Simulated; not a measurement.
# Stack of 1T-MgBr2 under alpha-Ga2Se3 ferroelectric layer, shifted by two thirds of the diagonal in a perpendicular field, part 2 of 2

What dipole does a perpendicular field induce in the stack of 1T-MgBr2 under alpha-Ga2Se3 ferroelectric layer, shifted by two thirds of the diagonal, and does the gap follow? A positive field points along +c.

Plane-wave DFT, PBE-D3(BJ), built-in PAW.

So far. Step 2 (Relaxing the slab): The lattice constant a goes from 3.860 to 3.799 Å.

## (3) Single point, field 0, start network

A sawtooth potential applies the field, turning back in the middle of the vacuum. With the dipole correction the typed value is the field outside the slab. The induced dipole is small, so the SCF threshold is tight.

The cell differs from the one that the last finished run ended in (c 55.396 → 30.601 Å).

input.yaml

```yaml
crystal:
  lattice:
    - [3.7993394433, 0.0, 0.0]
    - [-1.8996697216, 3.2903244755, 0.0]
    - [0.0, 0.0, 30.6007909594]
  atoms:
    - { symbol: Br, position: [0.6666666667, 0.3333333333, 0.2941100448] }
    - { symbol: Mg, position: [0.0, 0.0, 0.3439238617] }
    - { symbol: Br, position: [0.3333333333, 0.6666666667, 0.3935660867] }
    - { symbol: Se, position: [0.6666666667, 0.3333333333, 0.4990815475] }
    - { symbol: Ga, position: [0.0, 0.0, 0.5365556168] }
    - { symbol: Se, position: [0.0, 0.0, 0.61308692] }
    - { symbol: Ga, position: [0.3333333333, 0.6666666667, 0.6650058775] }
    - { symbol: Se, position: [0.6666666667, 0.3333333333, 0.7058899552] }
kpoints:
  mp_grid: { grid: [12, 12, 1] }
  band_path:
    path: [[0, 0, 0], [0.5, 0, 0], [0.33333333, 0.33333333, 0], [0, 0, 0]]
    npoints: 16
hamiltonian:
  xc: pbe
  dispersion: d3bj
scf:
  occupations: { method: fermi_dirac, width: 0.02585 }
  convergence: { dr2_threshold: 1.0e-10 }
efield:
  axis: 3
  dipole_correction: true
  ramp_position: 0.97
  ramp_width: 0.06
  amplitude: 0
output:
  dos: { projected: true, e_range: [-6, 5] }
  write_potential: true
  write_density: true
  volumetric_format: npy
  elf: true
```

The run is started by

```sh
dft run input.yaml --threads 4 --pin off --max-ram 6144MiB --backend cpu --events-out ev --progress --plain --runs-dir out
```

Numbers of over 12 decimals in the logs are rounded to 6 here.

Log:

```text
[...]
Crystal: 8 atoms, lattice volume = 382.542 Å³
Basis set: ecut = 420 eV, 7483 PW (Γ)
Bands: 59, of which v1, the nominal top of the filled ones, is band 49 counted from 1 (48 counted from 0)
Symmetry: 6 space group operations
[...]
k-points: 19 of 144 (time reversal used)
[...]
SCF iter   1: F=—  HF=-31472.564518 eV  |F-HF|=—  |Δ(HF+E_count)|=         —  Δρ=1.45e-3  dr2=1.34e-1  ethr=1.77e-3  p=-0.019 e·Å  D=-9.20e-3 V/Å  ΔV_dip=0.28 eV  dr2_dipole=5.92e-2  V_vac-E_F(+/−)=5.30/5.01 eV  ⟨swp⟩=11.7  Hψ=5357  notcnv=0  defer=3
efield: sawtooth ramp at fractional position 0.9700 (set: `efield.ramp_position`, or a place that a band, a saddle search or an elastic batch's reference lends), width 0.0600; the density the first Hamiltonian is built on has a dipole p = -0.019 e·Å; the dipole correction subtracts the counter field D = -9.20e-3 V/Å, which shifts the + side's vacuum level by +0.28 eV against the − side's; the planar-averaged density in the ramp window peaks in size at 1.2e-5 e/Å³
[...]
SCF iter   2: F=—  HF=-31472.583796 eV  |F-HF|=—  |Δ(HF+E_count)|=   1.93e-2  Δρ=2.58e-3  dr2=3.59e-1  ethr=1.37e-4  p=-0.136 e·Å  D=-6.45e-2 V/Å  ΔV_dip=1.97 eV  dr2_dipole=1.12e-1  V_vac-E_F(+/−)=5.85/3.88 eV  ⟨swp⟩=3.4  Hψ=1769  notcnv=0  defer=81
[...]
SCF iter  12: F=-31472.545201 eV  HF=-31472.545201 eV  |F-HF|=1.82e-11  |Δ(HF+E_count)|=  1.78e-10  Δρ=6.41e-8  dr2=5.53e-11  ethr=1.00e-12  p=-0.086 e·Å  D=-4.06e-2 V/Å  ΔV_dip=1.24 eV  dr2_dipole=7.43e-12  V_vac-E_F(+/−)=5.47/4.23 eV  ⟨swp⟩=16.3  Hψ=4141  notcnv=0
SCF 1 converged in 12 iterations: F = -31472.545201 eV  dr2 = 5.53e-11
[...]
NSCF: frozen V_eff on 49 k-points
efield: sawtooth ramp at fractional position 0.9700 (kept from the solve that this one continues, or follows in the run), width 0.0600; the density the first Hamiltonian is built on has a dipole p = -0.086 e·Å; the dipole correction subtracts the counter field D = -4.06e-2 V/Å, which shifts the + side's vacuum level by +1.24 eV against the − side's; the planar-averaged density in the ramp window peaks in size at 8.8e-6 e/Å³
[...]
SCF converged after 12 iterations
Free energy (F): -31472.545201 eV
[...]
Internal energy: -31472.545201 eV  (E = F + TS)
E sigma→0 (E₀):  -31472.545201 eV
Fermi energy:    1.323787 eV
Dipole field:    D = -0.040640 V/Å  (p = -0.085916 e·Å, saw-weighted, corrected)
Work function:   Φ+ = 5.4706 eV   Φ− = 4.2269 eV
Levels:          The Fermi level and band energies are counted from a zero that moves with the ramp; work functions are not
[...]
--- Band table (eV; the first three rows and the last of 19) ---
  k-point 0: bands = [... 45 lower, 0.4312, 0.4312, 0.5662, 0.5662, 1.8217, 2.7949, 3.3373, 4.3552, ... 6 higher]
  k-point 1: bands = [... 45 lower, -0.1899, 0.1245, 0.3569, 0.7263, 2.2672, 3.1993, 3.5864, 4.6476, ... 6 higher]
  k-point 2: bands = [... 45 lower, -0.4983, -0.3054, -0.1257, 0.7748, 2.7559, 3.4941, 4.0927, 4.5941, ... 6 higher]
  k-point 18: bands = [... 45 lower, -2.0336, -1.6674, -1.2533, 0.2540, 2.7544, 3.2329, 4.6529, 4.9044, ... 6 higher]
```

The job ended after 49 s (4 threads of Intel Xeon at 2.50GHz (Skylake/Cascade Lake), shared host; peak memory 1.3 GiB; 3.1 min of CPU time).

This step gave:

* gap on the k-mesh: 1.047 eV
* dipole along the normal: -0.08592 e·Å
* gap along the path: 1.045 eV
* smallest direct gap along the path: 1.256 eV
* step between the vacuum levels: 1.244 eV
* ionisation energy, upper face: 6.018 eV
* electron affinity, upper face: 4.973 eV
* ionisation energy, lower face: 4.774 eV
* gap, the smaller of path and mesh: 1.045 eV

Running mean over a fixed 2.7 Å (it still follows the layers) of the planar mean; the ramp of the sawtooth is left out. Table of electron's electrostatic potential energy less the Fermi level by z:

z (Å), electron's electrostatic potential energy less the Fermi level (eV) and a bar from the least value:
```
        4       4.23 ###########################
        5       4.23 ###########################
        6       4.20 ###########################
        7       3.56 #########################
        8      -1.01 ##############
        9      -4.63 ######
       10      -6.92 
       11      -6.90 
       12      -4.87 #####
       13      -1.58 #############
       14       0.62 ##################
       15      -2.58 ###########
       16      -4.44 ######
       17      -2.69 ##########
       18      -1.21 ##############
       19      -2.16 ############
       20      -3.79 ########
       21      -3.58 ########
       22      -0.64 ###############
       23       3.06 ########################
       24       5.23 #############################
       25       5.46 ##############################
       26       5.47 ##############################
       27       5.47 ##############################
```

The density of states has structure finer than the step of the table below, so its rows give means over 0.25 eV, whole bins alone (the curve runs from -6 to 2.49 eV). Peaks (eV: height): -5.920: 12.6, -4.730: 24.9, -4.480: 10.8, -3.900: 11.1, -3.740: 12.2, -2.990: 11.9, -1.620: 10.9.

Density of states against energy, zero at the Fermi level of the run, which the smearing sets inside the gap; means over each step:

```tsv
energy (eV)	density of states (states/eV a cell)
-5.75	3.47
-5.50	2.53
-5.25	1.82
-5.00	2.61
-4.75	8.54
-4.50	7.29
-4.25	6.18
-4.00	7.67
-3.75	9.69
-3.50	8.98
-3.25	6.32
-3.00	4.87
-2.75	4.41
-2.50	3.41
-2.25	2.90
-2.00	2.50
-1.75	3.89
-1.50	3.13
-1.25	2.36
-1.00	3.98
-0.75	2.40
-0.50	0.363
-0.25	0
0.00	0
0.25	0
0.50	0.0151
0.75	0.817
1.00	1.45
1.25	2.56
1.50	4.79
1.75	1.99
2.00	2.40
2.25	2.48
```

Projected DOS per atom over height of the atomic layer and energy from the Fermi level. Layers: Br Mg Br Se Ga Se Ga Se from below.

Ten even steps from '_' (0.00 states/eV) to '@' (3.24 states/eV), each cell a mean:
```
________..__..__
______..::....__
______::--..::::
______....__....
________________
________________
________________
________________
__________==__--
__________==__==
__________::__**
______..__::__--
______::__::..::
______==__::..::
::__::++......::
@@__@@--....__..
%%__##::..::....
++__++::....__..
++__==--..--....
::__::..________
::__::__________
++__++__________
```
Columns: height of the atomic layer (Å) from 9 to 21.6 (not evenly spaced); rows upwards: energy from the Fermi level (eV) from -5.96 to 2.41.

Electronic bands along the path, in eV, zero at the Fermi level of the run, which the smearing sets inside the gap:

```tsv
point	band 46	band 47	band 48	band 49	band 50	band 51	band 52	band 53
Γ	-0.89	-0.89	-0.76	-0.76	0.50	1.47	2.01	3.03
halfway	-2.22	-2.04	-1.60	-0.62	1.29	1.92	2.95	3.12
M	-2.85	-2.66	-1.59	-0.84	0.63	1.02	2.21	2.46
halfway	-3.10	-2.94	-2.01	-1.11	1.31	1.70	2.92	3.13
K	-3.36	-2.99	-2.58	-1.07	1.43	1.91	3.33	3.58
halfway	-2.95	-1.82	-1.49	-1.20	1.70	2.38	3.36	3.42
Γ	-0.89	-0.89	-0.76	-0.76	0.50	1.47	2.01	3.03
```

Electrostatic potential energy in the ca plane at fractional y = 1.000, with atoms of Mg and Ga and Se within 0.2 Å of it. With pseudopotentials it is smooth inside the atoms' cores, unlike the true potential.

Ten even steps from '0' (-23 eV) to '9' (6 eV), each cell a mean:
```
99999999987500005789999999851000262254158999
99999999998641146889999999874102575211378999
99999999988876677889999999877656888766788888
99999999888888888888999998777888999999887777
99999999877888888778899998767889999999887777
99999999877888888778999998777889999999887777
99999999888877778888999998877777899888888888
99999999998754457889999999875324787423588899
99999999998610016889999999862000363133168999
99999999987400004789999999850000151365148999
```
Columns run along c (16.0 Å, from fractional 0.18 to 0.71 of the cell; values clipped at the 3rd and 97th percentile), rows up along a (3.8 Å). Atoms in or near the plane, at fractional coordinates: Mg at (0.34, 0.00), Ga at (0.54, 0.00), Se at (0.61, 0.00).

ELF in the ca plane at fractional y = 1.000, with atoms of Mg and Ga and Se within 0.2 Å of it. It is the smooth field of the valence electrons, not physical close to the nuclei.

Ten even steps from '0' (0.00) to '9' (0.80), each cell a mean:
```
00000000000000000000001444200000000012210025
00000000000000000012331122023210000123322235
00000000000000001356775101367752001456643334
00000000000000013589997412689984003678875311
00000000000000024799998412799995103788875200
00000000000000014689998412699985103788875210
00000000000000002468886311588873002567764322
00000000000000000134552010145431000234432235
00000000000000000001110344111100000012221135
00000000000000000000001434300000000012211125
```
Columns run along c (16.0 Å, from fractional 0.06 to 0.58 of the cell), rows up along a (3.8 Å). Atoms in or near the plane, at fractional coordinates: Mg at (0.34, 0.00), Ga at (0.54, 0.00).

Valence density in the ca plane at fractional y = 1.000, with atoms of Mg and Ga and Se within 0.2 Å of it. It is the smooth field of the valence electrons, not physical close to the nuclei.

Ten steps, logarithmic in the rise over the least value, from '0' (0 e/Å³) to '9' (33 e/Å³), each cell a mean:
```
00000000000000000000001587200000000000158732
00000000000000000000000132000000000000123311
00000000000000000000000000000000000001111100
00000000000000000001111000011100000011110000
00000000000000000001111000011110000011110000
00000000000000000001111000011110000011110000
00000000000000000000110000011100000001111000
00000000000000000000000011000000000000112211
00000000000000000000000365100000000000136521
00000000000000000000001698300000000000269942
```
Columns run along c (16.0 Å, from fractional 0.06 to 0.58 of the cell), rows up along a (3.8 Å). Atoms in or near the plane, at fractional coordinates: Mg at (0.34, 0.00), Ga at (0.54, 0.00).

The gap is 1.05 eV, with the valence edge 6.02 eV and the conduction edge 4.97 eV under the upper vacuum level.

## (4) Single point, field 0.1 V/Å

Edit input.yaml of step 3 so:

```diff
@@ -28,7 +28,6 @@
   dipole_correction: true
-  ramp_position: 0.97
-  ramp_width: 0.06
-  amplitude: 0
+  ramp_position: 0.9641
+  ramp_width: 0.0719
+  amplitude: 0.1
 output:
-  dos: { projected: true, e_range: [-6, 5] }
   write_potential: true
@@ -36,2 +35 @@
   volumetric_format: npy
-  elf: true
```

Log:

```text
[...]
Crystal: 8 atoms, lattice volume = 382.542 Å³
Basis set: ecut = 420 eV, 7483 PW (Γ)
Bands: 59, of which v1, the nominal top of the filled ones, is band 49 counted from 1 (48 counted from 0)
Symmetry: 6 space group operations
[...]
k-points: 19 of 144 (time reversal used)
[...]
k-point 0: bands = [... 45 lower, 0.5254, 0.5254, 0.6553, 0.6553, 1.8816, 2.8885, 3.2377, 4.2754, ... 6 higher]
  k-point 1: bands = [... 45 lower, -0.0930, 0.2170, 0.4472, 0.8170, 2.3283, 3.2873, 3.4882, 4.5624, ... 6 higher]
  k-point 2: bands = [... 45 lower, -0.4196, -0.2132, -0.0294, 0.8654, 2.8243, 3.5740, 3.9983, 4.6505, ... 6 higher]
  k-point 18: bands = [... 45 lower, -1.9468, -1.6094, -1.1639, 0.3506, 2.8376, 3.2958, 4.5716, 4.9685, ... 6 higher]
[key lines of the parts left out:]
SCF converged after 15 iterations
Free energy (F): -31472.540952 eV
Fermi energy:    1.399217 eV
Dipole field:    D = 0.000445 V/Å  (p = 0.000942 e·Å, saw-weighted, corrected)
```

It took 56 s on 4 threads; peak memory 1.2 GiB.

The dipole is 9.4e-4 e·Å, 0.0869 e·Å from its value without field, and the gap 1.015 eV.

## (5) Atoms held, field -0.1 V/Å

Edit input.yaml of step 4 so:

```diff
@@ -30,3 +30,3 @@
   ramp_width: 0.0719
-  amplitude: 0.1
+  amplitude: -0.1
 output:
```

Log:

```text
[...]
Crystal: 8 atoms, lattice volume = 382.542 Å³
Basis set: ecut = 420 eV, 7483 PW (Γ)
Bands: 59, of which v1, the nominal top of the filled ones, is band 49 counted from 1 (48 counted from 0)
Symmetry: 6 space group operations
[...]
k-points: 19 of 144 (time reversal used)
[...]
k-point 0: bands = [... 45 lower, 0.3352, 0.3352, 0.4770, 0.4770, 1.7595, 2.7006, 3.4323, 4.3947, ... 6 higher]
  k-point 1: bands = [... 45 lower, -0.2878, 0.0310, 0.2659, 0.6349, 2.2036, 3.1083, 3.6810, 4.7130, ... 6 higher]
  k-point 2: bands = [... 45 lower, -0.5767, -0.3986, -0.2228, 0.6833, 2.6856, 3.4115, 4.1734, 4.5422, ... 6 higher]
  k-point 18: bands = [... 45 lower, -2.1180, -1.7233, -1.3434, 0.1566, 2.6701, 3.1681, 4.7339, 4.8380, ... 6 higher]
[key lines of the parts left out:]
SCF converged after 15 iterations
Free energy (F): -31472.558136 eV
Fermi energy:    1.246527 eV
Dipole field:    D = -0.081723 V/Å  (p = -0.172768 e·Å, saw-weighted, corrected)
```

The job ended after 59 s (4 threads; peak memory 1.2 GiB).

The dipole is -0.173 e·Å, -0.0869 e·Å from its value without field, and the gap 1.074 eV.

## (6) Response, atoms held

This step: plane-wave DFT, PBE-D3(BJ), built-in PAW; response to a field along the normal, atoms held.

The dipoles give the slope, and the difference of two potentials shows where the field is screened.

Numbers from this step:

```
equivalent conductor thickness p/(ε₀AE) : 12.57 Å
distance between the outer atoms        : 12.60 Å
```

Table of dipole of the cell by applied field:

```tsv
applied field (V/Å)	dipole of the cell (e·Å)
-0.1000	-0.173
0.0000	-0.0859
0.1000	9.4e-4
```

Local field over the applied field, running mean. From the potentials at -0.1 and 0.1 V/Å; running mean over 2.8 Å. Local field over applied field against z:

```tsv
z (Å)	local field over applied field
5	0.997
6	0.971
7	0.816
8	0.517
9	0.281
10	0.222
11	0.221
12	0.260
13	0.367
14	0.377
15	0.222
16	0.104
17	0.0899
18	0.0706
19	0.0531
20	0.0443
21	0.0948
22	0.274
23	0.595
24	0.875
25	0.981
26	0.998
```

The induced electron density oscillates, so the rows of the table below give means over windows of 1 Å about each position, cut where the curve ends. Its maxima inside the range that stand out by 2 % of the span (Å: e/Å³ per V/Å): 8.1: 0.00367, 11.1: 0.00228, 14.3: 0.00291, 17.4: 9.9e-4, 18.6: 8.8e-4, 20.5: 0.00105. Its minima: 9.9: -0.00231, 12.9: -0.00294, 16.4: -0.00143, 18.1: 1.2e-4, 19.6: -0.00160, 22.7: -0.00356.

Electrons, planar mean, per unit field. The induced electron density by z; means over each step:

z (Å), induced electron density (e/Å³ per V/Å) and a bar from the least value:
```
        5    0.00001 ##############
        6    0.00012 ###############
        7    0.00104 ###################
        8    0.00309 ##############################
        9    0.00068 ##################
       10   -0.00152 ######
       11    0.00148 ######################
       12   -0.00053 ###########
       13   -0.00222 ###
       14    0.00169 #######################
       15    0.00150 ######################
       16   -0.00043 ############
       17    0.00002 ##############
       18    0.00045 ################
       19   -0.00014 #############
       20   -0.00007 ##############
       21    0.00005 ##############
       22   -0.00177 #####
       23   -0.00271 
       24   -0.00064 ###########
       25   -0.00008 ##############
       26   -0.00001 ##############
```

The smaller of the gaps on the path and on the k-mesh, counted as 0 under 0.03 eV. Table of gap by applied field:

```tsv
applied field (V/Å)	gap (eV)
-0.1000	1.07
0.0000	1.05
0.1000	1.01
```

By hand: between -0.1 and 0.1 V/Å the dipole changes by 0.1737 e·Å, a slope of 0.8685 e·Å²/V. A perfect conductor of thickness t has p = ε₀AEt, so t = 180.95 × 0.8685 / 12.501 = 12.57 Å (e/ε₀ = 180.95 V·Å, A in Å²).

The induced dipole is that of a conductor 12.57 Å thick.

## (7) Results

```yaml
gap_without_field: 1.05 eV
ionisation_energy_upper_face: 6.02 eV
electron_affinity_upper_face: 4.97 eV
step_between_the_vacuum_levels: 1.24 eV
equivalent_conductor_thickness_atoms_held: 12.6 Å
```

The induced dipole equals that of a perfect conductor 12.57 Å thick, while the outer atoms lie 12.60 Å apart; an out-of-plane ε follows only once a thickness t is chosen, by 1 − 1/ε = 12.57 Å / t. The two faces differ: the vacuum level above lies 1.24 eV higher than the one below. The gap goes from 1.05 eV to 1.07 eV at -0.1 V/Å. Semilocal functionals give gaps that are too small, and excitons are not included. Spin-orbit coupling is left out.

[Logs are printed without paths, hosts, clocks, repeated set-up lines and the standing remarks that a program may print on its own settings, such as how far it seeks lower states.]

[Hosts, paths, dates, database ids (printed as entryN), source tags and the programs' standing remarks are cut or masked in the printed files.]

[Maps of the electrostatic potential energy from the program leave out the sawtooth potential of an applied field or a dipole correction, so their vacuum need not be flat; planar profiles and work functions include it.]
